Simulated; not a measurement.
## I(V) of Au(111) / 5.5 Å vacuum / Cd(0001)

Do two unlike metals across vacuum rectify? Test case: Au(111) / 5.5 Å vacuum / Cd(0001).

Program: an electronic-structure code. Level of theory: plane-wave DFT, LDA, PAW files; density and current solved under bias between two reservoirs (Landauer), atoms on ideal sites; PAW set soft_1, in the first sound run; inputs show where later runs differ. Results are calculated unless marked as measured.

## 1. Starting point

The cell holds 20 atoms: 11 Au and 9 Cd. Cell: a = 2.884 Å, b = 2.884 Å, c = 67.023 Å, α = 90.0°, β = 90.0°, γ = 120.0°. It derives from Au and Cd. Regions: left lead, 11 atoms (11 Au); right lead, 9 atoms (9 Cd). Vacuum lies along c.

## 2. The bias sweep

The density is solved on a 8×8 mesh with one point along the slab's normal, since vacuum closes the cell; the transmission takes a finer 18×18 mesh, because tunnelling weighs small parts of the zone. The current is taken at 300 K, and the energy step of 0.036 eV resolves that Fermi function; the density is filled with the wider smearing of 0.1 eV, which the coarser mesh needs. The outer part of each lead acts as a reservoir. Both signs of the bias are run because the two electrodes differ.

input.yaml

```yaml
crystal:
  lattice:
    - [2.8837582304, 0.0, 0.0]
    - [-1.4418791152, 2.4974078859, 0.0]
    - [0.0, 0.0, 67.0230762642]
  atoms:
    - { symbol: Au, position: [0.0, 0.0, 0.10444164] }
    - { symbol: Au, position: [0.3333333333, 0.6666666667, 0.1395725063] }
    - { symbol: Au, position: [0.6666666667, 0.3333333333, 0.1747033727] }
    - { symbol: Au, position: [0.0, 0.0, 0.209834239] }
    - { symbol: Au, position: [0.3333333333, 0.6666666667, 0.2449651054] }
    - { symbol: Au, position: [0.6666666667, 0.3333333333, 0.2800959718] }
    - { symbol: Au, position: [0.0, 0.0, 0.3152268381] }
    - { symbol: Au, position: [0.3333333333, 0.6666666667, 0.3503577045] }
    - { symbol: Au, position: [0.6666666667, 0.3333333333, 0.3854885708] }
    - { symbol: Au, position: [0.0, 0.0, 0.4206194372] }
    - { symbol: Au, position: [0.3333333333, 0.6666666667, 0.4557503036] }
    - { symbol: Cd, position: [0.3333333333, 0.6666666667, 0.5378115921] }
    - { symbol: Cd, position: [0.6666666667, 0.3333333333, 0.5825299381] }
    - { symbol: Cd, position: [0.3333333333, 0.6666666667, 0.6272482841] }
    - { symbol: Cd, position: [0.6666666667, 0.3333333333, 0.6719666301] }
    - { symbol: Cd, position: [0.3333333333, 0.6666666667, 0.7166849761] }
    - { symbol: Cd, position: [0.6666666667, 0.3333333333, 0.7614033221] }
    - { symbol: Cd, position: [0.3333333333, 0.6666666667, 0.8061216681] }
    - { symbol: Cd, position: [0.6666666667, 0.3333333333, 0.8508400141] }
    - { symbol: Cd, position: [0.3333333333, 0.6666666667, 0.89555836] }
kpoints:
  mp_grid: { grid: [8, 8, 1] }
hamiltonian:
  xc: lda
  pseudopotentials: { kind: paw, paw: { folder: soft_1 }, xc_functional: pbe }
scf:
  occupations: { method: fermi_dirac, width: 0.1 }
  max_iter: 80
output:
  current_voltage:
    leads: [[4, 5], [14, 16]]
    bias: [0.5, -0.5, 1.0, -1.0]
    kmesh: [18, 18]
    de: 0.036
    electrode_ends: [10, 11]
  write_potential: true
  write_density: true
  volumetric_format: npy
  elf: true
```

Started as:

```
$ dft run input.yaml --threads 4 --pin off --max-ram 15360MiB --backend cpu --events-out ev --progress --plain --runs-dir out
```

Numbers of over 12 decimals in the logs are rounded to 6 here.

The program printed:

```text
Engine: dft, aarch64-unknown-linux-gnu
Pseudopotentials: kind: paw
Pseudopotential: Au, paw, valence charge 19, recommended cutoff 420 eV (normal), soft_1/Au.paw
Pseudopotential: Cd, paw, valence charge 20, recommended cutoff 420 eV (normal), soft_1/Cd.paw
Functional definition: SPW92
  exchange = slater_x
  correlation = pw_c
Crystal: 20 atoms, lattice volume = 482.695 Å³
Basis set: ecut = 420 eV, 9415 PW (Γ)
Bands: 234, of which v1, the nominal top of the filled ones, is band 195 counted from 1 (194 counted from 0)
Symmetry: 6 space group operations
Space group: P3m1 (ITA 156), of the structure as read, at distance tolerance 7.8e-5 Å
k-points: 10 of 64 (time reversal used)
Non-local potential: Au, projectors of the file, l = 0: 3, l = 1: 2, l = 2: 2, l = 3: 1
Non-local potential: Cd, projectors of the file, l = 0: 3, l = 1: 2, l = 2: 2, l = 3: 1
PAW form: soft (Blöchl's): semilocal exchange-correlation on the pseudo side does not see the compensation charge
PAW frozen core: Au, regenerated for the run's functional, and the local potential with it (the file was generated under x = pbe(κ = 0.804, μ = 0.219515), c = pbe(β = 0.066725))
PAW frozen core: Cd, regenerated for the run's functional, and the local potential with it (the file was generated under x = pbe(κ = 0.804, μ = 0.219515), c = pbe(β = 0.066725))
PAW one-centre angular grid: Au, 590 points (default); XC on 64 Gauss nodes
PAW one-centre angular grid: Cd, 590 points (default); XC on 64 Gauss nodes
Initial wavefunctions: pseudopotential atomic-orbital guess
Functional: x = slater, c = lda
SCF iter   1: F=—  HF=-214594.912580 eV  |F-HF|=—  |Δ(HF+E_count)|=         —  Δρ=5.33e-2  dr2=1.86e1  ethr=3.10e-3  ⟨swp⟩=6.0  Hψ=8216  notcnv=0  defer=94
preconditioner: auto → LDOS  [metal: Δε(μ)=0.029 eV  Ē_g=10.993 eV  σ=0.100 eV  W_gap=0.07  n_scr=158 (ndim 8)  ℏωp=25.6 eV  f_vac=0.203  D(μ)=9.39/eV (n_scr^D=40)  β→1.0]
SCF iter   2: F=—  HF=-214594.418780 eV  |F-HF|=—  |Δ(HF+E_count)|=   4.94e-1  Δρ=5.44e-2  dr2=5.46e1  ethr=3.10e-3  ⟨swp⟩=3.3  Hψ=5155  notcnv=0  defer=218  recentre
SCF iter   3: F=—  HF=-214589.953280 eV  |F-HF|=—  |Δ(HF+E_count)|=    4.47e0  Δρ=6.37e-3  dr2=2.76e-1  ethr=3.10e-3  ⟨swp⟩=2.6  Hψ=4173  notcnv=0  defer=227
SCF iter   4: F=—  HF=-214589.894617 eV  |F-HF|=—  |Δ(HF+E_count)|=   5.87e-2  Δρ=1.88e-3  dr2=9.00e-2  ethr=7.09e-5  ⟨swp⟩=2.0  Hψ=3506  notcnv=0  defer=227
SCF iter   5: F=—  HF=-214589.890099 eV  |F-HF|=—  |Δ(HF+E_count)|=   4.52e-3  Δρ=4.78e-4  dr2=5.44e-3  ethr=2.31e-5  ⟨swp⟩=2.0  Hψ=2891  notcnv=0  defer=227
SCF iter   6: F=—  HF=-214589.890338 eV  |F-HF|=—  |Δ(HF+E_count)|=   2.39e-4  Δρ=2.32e-4  dr2=1.56e-3  ethr=1.40e-6  ⟨swp⟩=2.1  Hψ=2991  notcnv=0  defer=227
SCF iter   7: F=—  HF=-214589.890231 eV  |F-HF|=—  |Δ(HF+E_count)|=   1.07e-4  Δρ=6.11e-5  dr2=3.73e-5  ethr=4.01e-7  ⟨swp⟩=2.0  Hψ=2863  notcnv=0  defer=227
SCF iter   8: F=—  HF=-214589.890524 eV  |F-HF|=—  |Δ(HF+E_count)|=   2.93e-4  Δρ=1.92e-5  dr2=4.33e-6  ethr=9.58e-9  ⟨swp⟩=2.7  Hψ=4015  notcnv=0  defer=227
SCF iter   9: F=—  HF=-214589.890524 eV  |F-HF|=—  |Δ(HF+E_count)|=   2.38e-8  Δρ=6.10e-6  dr2=5.90e-7  ethr=1.11e-9  ⟨swp⟩=2.1  Hψ=3489  notcnv=0  defer=227
SCF iter  10: F=-214589.890524 eV  HF=-214589.890524 eV  |F-HF|=7.97e-8  |Δ(HF+E_count)|=   1.46e-9  Δρ=1.98e-6  dr2=8.74e-8  ethr=2.57e-11  ⟨swp⟩=15.2  Hψ=11143  notcnv=0
SCF 1 converged in 10 iterations: F = -214589.890524 eV  dr2 = 8.74e-8
  greatest PAW one-centre occupation: 1.001 electrons in one spin orbital (limit 2), on the Au atom at site 3 (counted from 0), in its partial waves of l = 0
bias +0 V, iteration  1: dr2 1.94e-1 eV, mean Fermi level 12.5611 eV
bias +0 V, iteration  2: dr2 1.51e-3 eV, mean Fermi level 12.5575 eV
bias +0 V, iteration  3: dr2 3.15e-4 eV, mean Fermi level 12.5610 eV
bias +0 V, iteration  4: dr2 4.18e-5 eV, mean Fermi level 12.5608 eV
bias +0 V, iteration  5: dr2 4.47e-6 eV, mean Fermi level 12.5608 eV
bias +0 V, iteration  6: dr2 7.12e-7 eV, mean Fermi level 12.5608 eV
bias +0 V, iteration  7: dr2 7.45e-8 eV, mean Fermi level 12.5608 eV
bias +0.5 V, iteration  1: dr2 9.34e1 eV, mean Fermi level 12.5555 eV
bias +0.5 V, iteration  2: dr2 1.46e1 eV, mean Fermi level 12.5569 eV
bias +0.5 V, iteration  3: dr2 9.66e-2 eV, mean Fermi level 12.5667 eV
bias +0.5 V, iteration  4: dr2 1.21e-3 eV, mean Fermi level 12.5663 eV
bias +0.5 V, iteration  5: dr2 2.29e-4 eV, mean Fermi level 12.5656 eV
bias +0.5 V, iteration  6: dr2 5.50e-5 eV, mean Fermi level 12.5651 eV
bias +0.5 V, iteration  7: dr2 6.28e-6 eV, mean Fermi level 12.5653 eV
bias +0.5 V, iteration  8: dr2 1.63e-7 eV, mean Fermi level 12.5653 eV
bias +0.5 V, iteration  9: dr2 7.65e-9 eV, mean Fermi level 12.5653 eV
bias -0.5 V, iteration  1: dr2 4.49e-4 eV, mean Fermi level 12.5564 eV
bias -0.5 V, iteration  2: dr2 2.13e-5 eV, mean Fermi level 12.5588 eV
bias -0.5 V, iteration  3: dr2 4.86e-6 eV, mean Fermi level 12.5592 eV
bias -0.5 V, iteration  4: dr2 3.47e-7 eV, mean Fermi level 12.5596 eV
bias -0.5 V, iteration  5: dr2 3.13e-8 eV, mean Fermi level 12.5597 eV
bias +1 V, iteration  1: dr2 4.13e-3 eV, mean Fermi level 12.5647 eV
bias +1 V, iteration  2: dr2 5.57e-4 eV, mean Fermi level 12.5664 eV
bias +1 V, iteration  3: dr2 3.34e-5 eV, mean Fermi level 12.5681 eV
bias +1 V, iteration  4: dr2 6.57e-5 eV, mean Fermi level 12.5683 eV
bias +1 V, iteration  5: dr2 1.12e-5 eV, mean Fermi level 12.5686 eV
bias +1 V, iteration  6: dr2 3.33e-6 eV, mean Fermi level 12.5688 eV
bias +1 V, iteration  7: dr2 2.90e-7 eV, mean Fermi level 12.5688 eV
bias +1 V, iteration  8: dr2 3.32e-8 eV, mean Fermi level 12.5689 eV
bias -1 V, iteration  1: dr2 2.05e-3 eV, mean Fermi level 12.5507 eV
bias -1 V, iteration  2: dr2 2.76e-4 eV, mean Fermi level 12.5542 eV
bias -1 V, iteration  3: dr2 7.41e-5 eV, mean Fermi level 12.5542 eV
bias -1 V, iteration  4: dr2 6.52e-6 eV, mean Fermi level 12.5547 eV
bias -1 V, iteration  5: dr2 2.57e-6 eV, mean Fermi level 12.5548 eV
bias -1 V, iteration  6: dr2 3.84e-7 eV, mean Fermi level 12.5549 eV
bias -1 V, iteration  7: dr2 9.69e-8 eV, mean Fermi level 12.5549 eV
transmission: 119 of 1184 steps passed
transmission: 239 of 1184 steps passed
[...]
transmission: 1332 of 1332 steps passed
WARN: The output density's exchange-correlation potential varies sharply where the density is thin. Do not read a vacuum level from v_tot or v_xc, or from such a field of the output density. On a cell that repeats whose density bears no net charge and no dipole along the vacuum's axis use v_es (v_loc + v_h of the components); under efield.dipole_correction with no amplitude use v_es + v_field, which holds any externa [...]
SCF converged after 10 iterations
Free energy (F): -214589.890524 eV
Harris-Foulkes:  -214589.890524 eV  (|F-HF|=7.97e-8)
Internal energy: -214589.623937 eV  (E = F + TS)
E sigma→0 (E₀):  -214589.757230 eV
Entropy (-TS):   -0.266587 eV (-13.329 meV/atom)
Fermi energy:    12.557404 eV
--- Per-component energies (eV) ---
  E_band       = -7874.254625
  E_kinetic    = 10331.515551
  E_local      = -602304.795955  (includes V_loc(G=0)·N_el)
  E_nonlocal   = 2286.584154
  E_hartree    = 297940.438767
  E_xc         = -3761.945054
  E_vxc        = -4646.248476  (∫ρ·V_xc dr)
  E_paw        = -139578.930369  (= ΣΔE_a)
  E_vpaw       = -9422.271233  (= ΣTr[D̂ρ^β])
  E_aug_tail   = 0.019646  (compensation charges beyond the density's cutoff)
  E_ewald      = 220484.839993
  E_core_change = 12.649330  (= ΣΔE_core)
  E_smearing   = -0.266587  (= −TS)
  E_closure    = 0.000000  (closes the sum)
  Σ components = -214589.890524   (vs F -214589.890524, Δ=0.00e0)
--- Band table (eV; the first three rows and the last of 10) ---
  k-point 0: bands = [... 191 lower, 10.1929, 10.1929, 10.4018, 10.4018, 10.5503, 10.5503, 10.5773, 10.6265, ... 35 higher]
  k-point 1: bands = [... 191 lower, 10.2107, 10.2337, 10.3811, 10.4220, 10.5750, 10.6566, 10.8556, 11.0993, ... 35 higher]
  k-point 2: bands = [... 191 lower, 10.4549, 10.5643, 10.6228, 10.7183, 11.1982, 11.7791, 11.9141, 12.5175, ... 35 higher]
  k-point 9: bands = [... 191 lower, 14.1678, 14.4294, 14.4405, 14.6021, 14.6075, 14.6382, 14.6798, 14.8868, ... 35 higher]
--- Current–voltage curve ---
  leads      : [4, 5] from 7.00 to 30.55 and [14, 16] from 36.05 to 60.02 Å, reservoirs outside 21.98 and 44.76
  electrodes : end at 30.55 and 36.05 Å
  density    : 256 bands, filled at a thermal energy of 1.000e-1 eV; current at 300 K
  bias (V)   current (A)   every other point   every other energy   edges, levels   drop (V)   electrons moved   misfit (meV)   iterations
        +0      0.0000e0            0.0000e0             0.0000e0        0.0000e0     +0.000            0.00e0          175.6   7
      +0.5     7.8318e-7           8.3940e-7            7.8321e-7      7.7565e-11     +0.491           6.56e-3          195.1   9
      -0.5    -7.2489e-7          -8.2732e-7           -7.2490e-7      3.9207e-16     -0.492          -6.84e-3          157.5   5
        +1     1.7003e-6           1.7318e-6            1.7003e-6      1.9012e-11     +0.980           1.28e-2          214.8   8
        -1    -1.3124e-6          -1.2350e-6           -1.3124e-6      9.6975e-12     -0.976          -1.29e-2          137.8   7
  At 0 V the conductance is 1.5562e-6 S, 2.1608e13 S/m².
```

It took 11 min on 4 threads of Arm Neoverse V1, shared host; peak memory 3.3 GiB.

This step gave:

* free energy: -214589.8905 eV
* energy at zero smearing: -214589.7572 eV
* Fermi energy: 12.56 eV
* conductance at 0 V: 2.16e13 S/m²
* conductance at 0 V per cell: 0.02008 G₀
* current at 0.5 V: 7.83e-7 A
* voltage drop at 0.5 V: 0.4910 V
* current at -0.5 V: -7.25e-7 A
* voltage drop at -0.5 V: -0.4918 V
* current at 1 V: 1.70e-6 A
* voltage drop at 1 V: 0.9801 V
* current at -1 V: -1.31e-6 A
* voltage drop at -1 V: -0.9764 V
* cell area: 7.202 Å²
* I/V at the lowest positive bias, per cell: 0.02022 G₀

Cell area 7.202 Å². Table of current through one cell, I by bias:

```csv
bias (V),"current through one cell, I (μA)"
-1.000,-1.31
-0.500,-0.725
0.000,0
0.500,0.783
1.000,1.70
```

Curves for up to five of the biases; the window between the two Fermi levels is ±V/2. Transmission per spin, zone mean against energy, zero at the mean Fermi level; read off at these points:

```csv
energy (eV),0 V,0.5 V,-0.5 V,1 V,-1 V
-0.792,-,-,-,0.0128,0.00953
-0.720,-,-,-,0.0137,0.0101
-0.648,-,-,-,0.0144,0.0109
-0.540,-,0.0145,0.0128,0.0153,0.0124
-0.468,-,0.0156,0.0134,0.0163,0.0132
-0.396,-,0.0165,0.0142,0.0172,0.0145
-0.324,-,0.0173,0.0150,0.0181,0.0153
-0.252,0.0160,0.0181,0.0160,0.0190,0.0158
-0.144,0.0176,0.0179,0.0173,0.0203,0.0152
-0.072,0.0187,0.0189,0.0185,0.0213,0.0161
0.000,0.0201,0.0199,0.0195,0.0220,0.0169
0.072,0.0215,0.0210,0.0186,0.0212,0.0152
0.144,0.0227,0.0221,0.0199,0.0224,0.0162
0.252,0.0238,0.0241,0.0216,0.0246,0.0184
0.324,-,0.0259,0.0197,0.0261,0.0198
0.396,-,0.0275,0.0209,0.0276,0.0212
0.468,-,0.0291,0.0222,0.0292,0.0227
0.540,-,0.0272,0.0234,0.0310,0.0247
0.648,-,-,-,0.0337,0.0277
0.720,-,-,-,0.0352,0.0290
0.792,-,-,-,0.0325,0.0213
```

Open channels of the leads at 0 V, zone mean against energy, zero at the Fermi level:

```csv
energy (eV),channels left,channels right
-0.288,0.769,0.614
-0.252,0.806,0.614
-0.216,0.806,0.651
-0.180,0.806,0.577
-0.144,0.806,0.577
-0.108,0.806,0.577
-0.072,0.806,0.577
-0.036,0.806,0.577
0.000,0.806,0.577
0.036,0.806,0.577
0.072,0.806,0.577
0.108,0.806,0.577
0.144,0.806,0.559
0.180,0.806,0.540
0.216,0.806,0.540
0.252,0.806,0.540
0.288,0.806,0.540
```

Hartree potential energy less that at 0 V, planar mean against z:

```csv
z (Å),0.5 V (eV),-0.5 V (eV),1 V (eV),-1 V (eV)
0.0,-0.0111,-0.00789,-0.0114,-0.0105
2.5,0.106,-0.123,0.220,-0.239
5.0,0.220,-0.228,0.444,-0.452
7.5,0.251,-0.248,0.503,-0.499
10.0,0.253,-0.249,0.506,-0.502
12.5,0.252,-0.250,0.504,-0.502
15.0,0.251,-0.249,0.501,-0.498
17.5,0.249,-0.246,0.497,-0.491
20.0,0.248,-0.245,0.495,-0.489
22.5,0.249,-0.245,0.494,-0.487
25.0,0.248,-0.245,0.493,-0.487
27.5,0.250,-0.247,0.496,-0.490
30.0,0.240,-0.239,0.474,-0.468
32.5,0.126,-0.125,0.237,-0.224
35.0,-0.218,0.224,-0.436,0.440
37.5,-0.239,0.243,-0.478,0.479
40.0,-0.245,0.247,-0.489,0.489
42.5,-0.244,0.248,-0.489,0.490
45.0,-0.243,0.247,-0.486,0.489
47.5,-0.240,0.246,-0.481,0.487
50.0,-0.243,0.245,-0.487,0.487
52.5,-0.245,0.246,-0.489,0.488
55.0,-0.245,0.248,-0.491,0.491
57.5,-0.242,0.249,-0.487,0.494
60.0,-0.240,0.244,-0.483,0.487
62.5,-0.215,0.199,-0.421,0.399
65.0,-0.105,0.0855,-0.198,0.175
```

ELF in the ca plane at fractional y = 0.667, with atoms of Au and Cd within 0.2 Å of it. It is the smooth field of the valence electrons, not physical close to the nuclei.

Ten even steps from '0' (0.01) to '9' (0.84), each cell a mean:
```
34442234443222222211000001222222211223322112
34442234443222222211000001222222211223322112
33432223432223443321000001222332211222222112
22222122222235665432100001223553211222222212
22211112222246886432100002235995311233333212
22211111222246886532100012235995311233333212
22221122222235665432100001234554211222222212
23332223332223444321000001222332211222222212
```
Columns run along c (16.0 Å, from fractional 0.38 to 0.62 of the cell), rows up along a (2.9 Å). Atoms in or near the plane, at fractional coordinates: Au at (0.46, 0.33), Cd at (0.54, 0.33).

Electrostatic potential energy in the ca plane at fractional y = 0.667, with atoms of Au and Cd within 0.2 Å of it. With pseudopotentials it is smooth inside the atoms' cores, unlike the true potential.

Ten even steps from '0' (-29 eV) to '9' (18 eV), each cell a mean:
```
74368885347999889999999999998888999874468999
74358885347999889999999999998888999864468999
86678987668987557899999999987557899876678998
98889998889972002799999999974324789988889998
99999999999850000599999999852113589999999986
99999999999850000489999999852002589999999986
98899998889971002699999999863223689988889997
86678987678986446899999999986556899886678998
```
Columns run along c (16.0 Å, from fractional 0.38 to 0.62 of the cell; values clipped at the 3rd and 97th percentile), rows up along a (2.9 Å). Atoms in or near the plane, at fractional coordinates: Au at (0.46, 0.33), Cd at (0.54, 0.33).

Valence density in the ca plane at fractional y = 0.667, with atoms of Au and Cd within 0.2 Å of it. It is the smooth field of the valence electrons, not physical close to the nuclei.

Ten steps, logarithmic in the rise over the least value, from '0' (0 e/Å³) to '9' (19 e/Å³), each cell a mean:
```
34432124442111221100000000001111100124431000
34432124442111221100000000001111100124431000
23322123332123443100000000012342100122321001
12211112221135775310000000125775210111211001
11111011111247887410000000147997310011110012
11111011111247997410000000147997310011110012
12211111221136776310000000126885210111111012
23321122332123443100000000013442100112221001
```
Columns run along c (16.0 Å, from fractional 0.38 to 0.62 of the cell), rows up along a (2.9 Å). Atoms in or near the plane, at fractional coordinates: Au at (0.46, 0.33), Cd at (0.54, 0.33).

The biased cycles converged, and the potential of a lead differs from one period to the next by at most 215 meV, more than the few hundredths of an eV wanted.

By hand: at 1 V the transmission averages 0.0219 per spin between −V/2 and V/2, so I ≈ G0 T V = 7.748×10⁻⁵ S × 0.0219 × 1 V = 1.7e-6 A, against 1.7e-6 A from the program's sum.

## 3. Differences of the sweep

This step: plane-wave DFT, LDA, PAW files; density and current solved under bias between two reservoirs (Landauer), differences of the sweep; PAW set soft_1.

Table of dI/dV by differences by bias:

```csv
bias (V),dI/dV by differences (G0 a cell)
-0.750,0.0152
-0.250,0.0187
0.250,0.0202
0.750,0.0237
```

Rectification, by row:

```csv
|V| (V),I(+V) / |I(-V)|
0.5,1.08
1,1.296
```

[end of part 1 of 2]

[Logs are printed without paths, hosts, clocks, repeated set-up lines and the standing remarks that a program may print on its own settings, such as how far it seeks lower states.]

[Hosts, paths, dates, database ids (printed as entryN), source tags and the programs' standing remarks are cut or masked in the printed files.]
